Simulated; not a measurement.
# TeMoS monolayer, Janus under biaxial strain in the plane of the sheet, part 2 of 2

Aim: how do the optical modes of TeMoS monolayer, Janus shift and split under this strain?

DFT PBEsol, scalar-relativistic, plane waves, PAW; PAW set soft_1.

So far, highest optical mode at the zone centre (no LO-TO term) (cm⁻¹): step 5 (zone-centre response at rest) 417.

## Step 7: Modes of this member: biaxial strain of +5 % in the plane of the sheet

The zone-centre modes follow for biaxial strain of +5 % in the plane of the sheet.

Contents of input.yaml:

```yaml
crystal:
  lattice:
    - [3.4800392282, 0.0, 0.0]
    - [-1.7400196141, 3.0138023778, 0.0]
    - [0.0, 0.0, 30.4]
  atoms:
    - { symbol: Mo, position: [0.3333333333, 0.6666666667, 0.3324254134] }
    - { symbol: S, position: [0.6666666667, 0.3333333333, 0.3789651824] }
    - { symbol: Te, position: [0.6666666667, 0.3333333333, 0.2721620358] }
  periodic: [true, true, false]
kpoints:
  mp_grid: { grid: [9, 9, 1] }
hamiltonian:
  xc: pbesol
  pseudopotentials: { kind: paw, paw: { folder: soft_1 }, xc_functional: pbe }
scf:
  occupations: { method: fixed }
output:
  eigenvalues: true
phonons:
  method: dfpt
```

The run is started by

```console
$ dft run input.yaml --threads 4 --pin off --max-ram 16384MiB --backend cpu --events-out ev --progress --plain --runs-dir out
```

Numbers of over 12 decimals in the logs are rounded to 6 here.

Log:

```text
[...]
Crystal: 3 atoms, lattice volume = 318.840 Å³
Basis set: ecut = 420 eV, 6215 PW (Γ), exchange–correlation on 48×48×432 points (8 copies of the dense FFT grid, shifted against one another)
Bands: 22, of which v1, the nominal top of the filled ones, is band 18 counted from 1 (17 counted from 0)
Symmetry: 6 space group operations
k-points: 25 of 81 (irreducible under 2 space group operations, time reversal used)
[...]
SCF iter   1: F=—  HF=-12686.722614 eV  |F-HF|=—  |Δ(HF+E_count)|=         —  Δρ=3.22e-2  dr2=5.77e0  ethr=3.10e-3  ⟨swp⟩=7.9  Hψ=3360  notcnv=0  defer=49
[...]
SCF iter  17: F=-12685.447435 eV  HF=-12685.447435 eV  |F-HF|=1.27e-11  |Δ(HF+E_count)|=  3.64e-12  Δρ=3.47e-8  dr2=2.75e-11  ethr=1.00e-12  ⟨swp⟩=8.9  Hψ=3373  notcnv=0
SCF 1 converged in 17 iterations: F = -12685.447435 eV  dr2 = 2.75e-11
[...]
SCF converged after 17 iterations
Free energy (F): -12685.447435 eV
[...]
Internal energy: -12685.447435 eV  (E = F + TS)
E sigma→0 (E₀):  -12685.447435 eV
Fermi energy:    -4.977187 eV
[...]
--- Band table (eV; the first three rows and the last of 25) ---
  k-point 0: bands = [... 14 lower, -7.3344, -6.6237, -6.6237, -4.9772, -2.9957, -2.9957, -2.1571, -2.1571]
  k-point 1: bands = [... 14 lower, -7.4502, -6.7634, -6.6818, -5.1311, -3.2114, -2.9109, -2.8771, -2.3249]
  k-point 2: bands = [... 14 lower, -8.1469, -6.8964, -6.8280, -5.6622, -3.8206, -3.2649, -2.9658, -2.1501]
  k-point 24: bands = [... 14 lower, -8.3964, -7.9014, -6.8045, -5.9936, -4.0036, -3.8852, -2.8619, -1.8625]
[...]
ASR residual: 5.999e-5 → 0.000e0 eV/Å²; symmetrization residual: 1.848e-5 eV/Å²
  ASR residual per site (eV/Å²): 4.59e-5 6.00e-5 2.83e-5
  Γ frequencies (cm⁻¹): 0.00 0.00 0.00 158.67 158.67 231.20 310.53 310.53 390.41
[...]
```

It took 20 s on 4 threads of Intel Xeon 6975P-C (Granite Rapids), shared host; peak memory 1.1 GiB; 74 s of CPU time.

Numbers from this step:

```yaml
sum_rule_residual_before_enforcement: 6.00e-5 eV/Å²
highest_optical_mode_at_the_zone_centre_no_lo_to_term: 390.4 cm⁻¹
lowest_optical_zone_centre_mode: 158.7 cm⁻¹
```

Without the LO-TO term. Patterns of degenerate modes are one choice out of their space. The modes at Γ (shares of kinetic energy by element, %):

| mode | frequency (cm⁻¹) | symmetry | Mo % | S % | Te % |
| --- | --- | --- | --- | --- | --- |
| 1 | 0.0 | acoustic | 38 | 13 | 50 |
| 2 | 0.0 | acoustic | 38 | 13 | 50 |
| 3 | 0.0 | acoustic | 38 | 13 | 50 |
| 4 | 158.7 | E | 26 | 26 | 48 |
| 5 | 158.7 | E | 26 | 26 | 48 |
| 6 | 231.2 | A1 | 33 | 17 | 50 |
| 7 | 310.5 | E | 37 | 62 | 2 |
| 8 | 310.5 | E | 37 | 62 | 2 |
| 9 | 390.4 | A1 | 30 | 70 | 0 |

The lowest optical mode is real, 159 cm⁻¹, and the highest lies at 390.4 cm⁻¹.

Between step 5 and this run (strain 5 %) the value for the highest optical mode at the zone centre (no LO-TO term) moves from 417 cm⁻¹ to 390 cm⁻¹ (-6 %).

## Step 8: A member of the series: biaxial strain of -3 % in the plane of the sheet

The cell takes a biaxial strain of -3 % in the plane of the sheet. The cell is held, and the atoms relax in it.

input.yaml, the sections that differ from step 7:

```yaml
crystal:
  lattice:
    - [3.2148933823, 0.0, 0.0]
    - [-1.6074466911, 2.7841793395, 0.0]
    - [0.0, 0.0, 30.4]
  atoms:
    - { symbol: Mo, position: [0.3333333333, 0.6666666667, 0.3326133655] }
    - { symbol: S, position: [0.6666666667, 0.3333333333, 0.381694587] }
    - { symbol: Te, position: [0.6666666667, 0.3333333333, 0.2692446791] }
  periodic: [true, true, false]
scf:
  occupations: { method: gaussian, width: 0.02 }
output:
  forces: true
  stress: true
  eigenvalues: true
relax:
  adjacent_minimum: "off"
  f_tol: 0.001
  max_steps: 60
# kpoints, hamiltonian: as in step 7
# phonons: removed
```

Log:

```text
[...]
Crystal: 3 atoms, lattice volume = 272.106 Å³
Basis set: ecut = 420 eV, 5381 PW (Γ), exchange–correlation on 48×48×432 points (8 copies of the dense FFT grid, shifted against one another)
Bands: 22, of which v1, the nominal top of the filled ones, is band 18 counted from 1 (17 counted from 0)
Symmetry: 6 space group operations
[...]
--- Relaxed structure (6 steps of the walk, 5 accepted, 0 SCFs on fresh bases) ---
  F+E_penalty+E_count = -12685.55368498 eV   max|allowed force component| = 2.591e-5 eV/Å
  cell:  # Å, volume = 272.1055 Å³
    - [3.214893, -2.8867607889028317e-11, 0.0]
    - [-1.607447, 2.784179, 0.0]
    - [0.0, 0.0, 30.4]
  atoms:
    - { symbol: Mo, position: [0.333333, 0.666667, 0.332646] }
    - { symbol: S, position: [0.666667, 0.333333, 0.382124] }
    - { symbol: Te, position: [0.666667, 0.333333, 0.268782] }
[key lines of the parts left out:]
SCF converged after 2 iterations
Free energy (F): -12685.553685 eV
Fermi energy:    -4.661914 eV
P = ½ c Tr σ = 4.7982 N/m
```

It took 6.9 s on 4 threads; peak memory 0.64 GiB.

Relaxation path:

```
step  energy less that of the first step (eV)  largest force component (eV/Å)
   1                                   0.0000                          0.2226
   2                                   0.0050                          0.4311
   3                                  -0.0029                          0.0305
   4                                  -0.0029                          0.0059
   5                                  -0.0030                          0.0000
   6                                  -0.0030                          0.0000
```

Relaxation step 2 was tried and not accepted.

Forces are held to the 6 operations that the run works with; a distortion that breaks them can't arise in this run.

The atoms that moved most (Å):

```
atom     dx     dy      dz  length
 Te3  0.000  0.000  -0.014   0.014
  S2  0.000  0.000   0.013   0.013
```

The relaxed structure:

```cif
data_structure
_symmetry_space_group_name_H-M 'P 1'
_symmetry_Int_Tables_number 1
_cell_length_a 3.2149
_cell_length_b 3.2149
_cell_length_c 30.4000
_cell_angle_alpha 90.000
_cell_angle_beta 90.000
_cell_angle_gamma 120.000
_cell_volume 272.11
loop_
_atom_site_label
_atom_site_type_symbol
_atom_site_fract_x
_atom_site_fract_y
_atom_site_fract_z
_atom_site_occupancy
Mo1 Mo 0.33333 0.66667 0.33265 1
S2 S 0.66667 0.33333 0.38212 1
Te3 Te 0.66667 0.33333 0.26878 1
```

This step gave:

| Quantity | Value |
| --- | --- |
| gap on the k-mesh | 1.409 eV |
| area per atom | 2.984 Å² |

The largest force component left is 0.026 meV/Å.

## Step 9: Zone-centre modes of the member: biaxial strain of -3 % in the plane of the sheet

The zone-centre modes follow for biaxial strain of -3 % in the plane of the sheet.

input.yaml, the sections that differ from step 8:

```yaml
crystal:
  lattice:
    - [3.2148933823, 0.0, 0.0]
    - [-1.6074466911, 2.7841793395, 0.0]
    - [0.0, 0.0, 30.4]
  atoms:
    - { symbol: Mo, position: [0.3333333333, 0.6666666667, 0.3326460206] }
    - { symbol: S, position: [0.6666666667, 0.3333333333, 0.3821243162] }
    - { symbol: Te, position: [0.6666666667, 0.3333333333, 0.2687822948] }
  periodic: [true, true, false]
scf:
  occupations: { method: fixed }
output:
  eigenvalues: true
phonons:
  method: dfpt
# kpoints, hamiltonian: as in step 8
# relax: removed
```

Log:

```text
[...]
Crystal: 3 atoms, lattice volume = 272.106 Å³
Basis set: ecut = 420 eV, 5381 PW (Γ), exchange–correlation on 48×48×432 points (8 copies of the dense FFT grid, shifted against one another)
Bands: 22, of which v1, the nominal top of the filled ones, is band 18 counted from 1 (17 counted from 0)
Symmetry: 6 space group operations
k-points: 25 of 81 (irreducible under 2 space group operations, time reversal used)
[...]
k-point 2: bands = [... 14 lower, -7.5922, -6.9753, -6.0089, -5.7544, -3.6102, -2.5192, -2.3780, -1.2053]
  k-point 24: bands = [... 14 lower, -8.5399, -7.8027, -6.8541, -5.6972, -3.9528, -2.7997, -2.4194, -1.1852]
  ° read free of the cell's end (the report's vacuum.weakly_bound_levels)
[...]
ASR residual: 5.702e-5 → 0.000e0 eV/Å²; symmetrization residual: 3.572e-5 eV/Å²
  ASR residual per site (eV/Å²): 5.70e-5 4.29e-5 5.39e-5
  Γ frequencies (cm⁻¹): 0.00 0.00 0.00 161.42 161.42 231.13 347.28 347.28 430.99
[...]
[key lines of the parts left out:]
SCF converged after 14 iterations
Free energy (F): -12685.553685 eV
Fermi energy:    -5.366483 eV
```

Run time: 19 s. Hardware: 4 threads; peak memory 1 GiB.

This step gave:

```
sum-rule residual before enforcement                    : 5.70e-5 eV/Å²
highest optical mode at the zone centre (no LO-TO term) : 431.0 cm⁻¹
lowest optical zone-centre mode                         : 161.4 cm⁻¹
```

Without the LO-TO term. Patterns of degenerate modes are one choice out of their space. Modes at Γ, with each element's share of the kinetic energy:

| mode | frequency (cm⁻¹) | symmetry | Mo % | S % | Te % |
| --- | --- | --- | --- | --- | --- |
| 1 | 0.0 | acoustic | 38 | 13 | 50 |
| 2 | 0.0 | acoustic | 38 | 13 | 50 |
| 3 | 0.0 | acoustic | 38 | 13 | 50 |
| 4 | 161.4 | E | 28 | 23 | 49 |
| 5 | 161.4 | E | 28 | 23 | 49 |
| 6 | 231.1 | A1 | 32 | 18 | 50 |
| 7 | 347.3 | E | 35 | 64 | 1 |
| 8 | 347.3 | E | 35 | 64 | 1 |
| 9 | 431.0 | A1 | 31 | 69 | 0 |

The lowest optical mode is real, 161 cm⁻¹, and the highest lies at 431.0 cm⁻¹.

For the highest optical mode at the zone centre (no LO-TO term), step 5 gave 417 cm⁻¹; this run, with strain -3 %, gives 431 cm⁻¹ (+3 %).

## Step 10: The series together

The members are set side by side, also those not shown above.

Energies are extrapolated to zero smearing, and E0 is that at rest; the cell is clamped and the atoms are relaxed. State of the crystal along the series:

```csv
strain (%),E - E0 (meV/atom),gap on mesh (eV)
-3,26.65,1.409
-2,11.56,1.377
-1,2.821,1.309
0,0,1.174
1,2.701,0.9826
2,10.57,0.8013
3,23.28,0.6304
4,40.54,0.4702
5,62.06,0.321
```

Optical modes are counted from below at rest and tracked from member to member by their patterns, and modes that stay within 0.3 cm⁻¹ of each other stand once; labels, where given, are those at rest; the cell is clamped and the atoms are relaxed. Optical modes along the series:

```
strain (%)  optical mode 1 E (cm⁻¹)  optical mode 2 A1 (cm⁻¹)  optical mode 3 E (cm⁻¹)  optical mode 4 A1 (cm⁻¹)
        -3                    161.4                     231.1                    347.3                       431
        -2                    161.9                     231.4                    344.3                     426.5
        -1                    162.2                     231.7                    340.8                     421.8
         0                    162.2                     231.8                    336.8                     416.9
         1                    161.9                     231.9                    332.4                     411.9
         2                    161.4                     231.9                    327.5                     406.8
         3                    160.8                     231.8                    322.2                     401.4
         4                    159.8                     231.5                    316.6                       396
         5                    158.7                     231.2                    310.5                     390.4
```

Value and slope at zero strain of a cubic (a lower polynomial where under five rows exist) through the rows within 2 % of rest. Slopes at rest:

| mode | frequency (cm⁻¹) | shift per percent of strain (cm⁻¹) |
| --- | --- | --- |
| optical mode 1 E | 162.2 | -0.12 |
| optical mode 2 A1 | 231.8 | 0.12 |
| optical mode 3 E | 336.8 | -4.2 |
| optical mode 4 A1 | 416.9 | -4.93 |

## Step 11: Outcome

```json
{
 "members": "9",
 "highest optical mode at the zone centre (no LO-TO term), at rest": "416.9 cm⁻¹",
 "optical mode 1 E, shift per percent": "-0.12 cm⁻¹",
 "optical mode 2 A1, shift per percent": "0.12 cm⁻¹",
 "optical mode 3 E, shift per percent": "-4.20 cm⁻¹",
 "optical mode 4 A1, shift per percent": "-4.93 cm⁻¹"
}
```

Within 2 % of rest optical mode 1 E and optical mode 2 A1 bend away from a straight line, so a single slope holds only near rest. The fastest shift in the table of slopes is -4.9 cm⁻¹ for each percent (optical mode 4 A1). These are harmonic frequencies at zero temperature: anharmonic shifts, linewidths and thermal expansion are left out. Spin-orbit coupling is left out, which can matter for the heavy elements here. The starting cell was built on a prototype and not taken from a measurement. The PAW files were made for PBE; the program adapts parts of them to the functional of the run, but their partial waves stay those of PBE, an approximation that was not tested in this session. Only the zone centre was solved, so an instability at another wavevector cannot show here. In a sheet the LO-TO splitting vanishes at the zone centre, so no such term is missing here.

[Logs are printed without paths, hosts, clocks, repeated set-up lines and the standing remarks that a program may print on its own settings, such as how far it seeks lower states.]

[Hosts, paths, dates, database ids (printed as entryN), source tags and the programs' standing remarks are cut or masked in the printed files.]
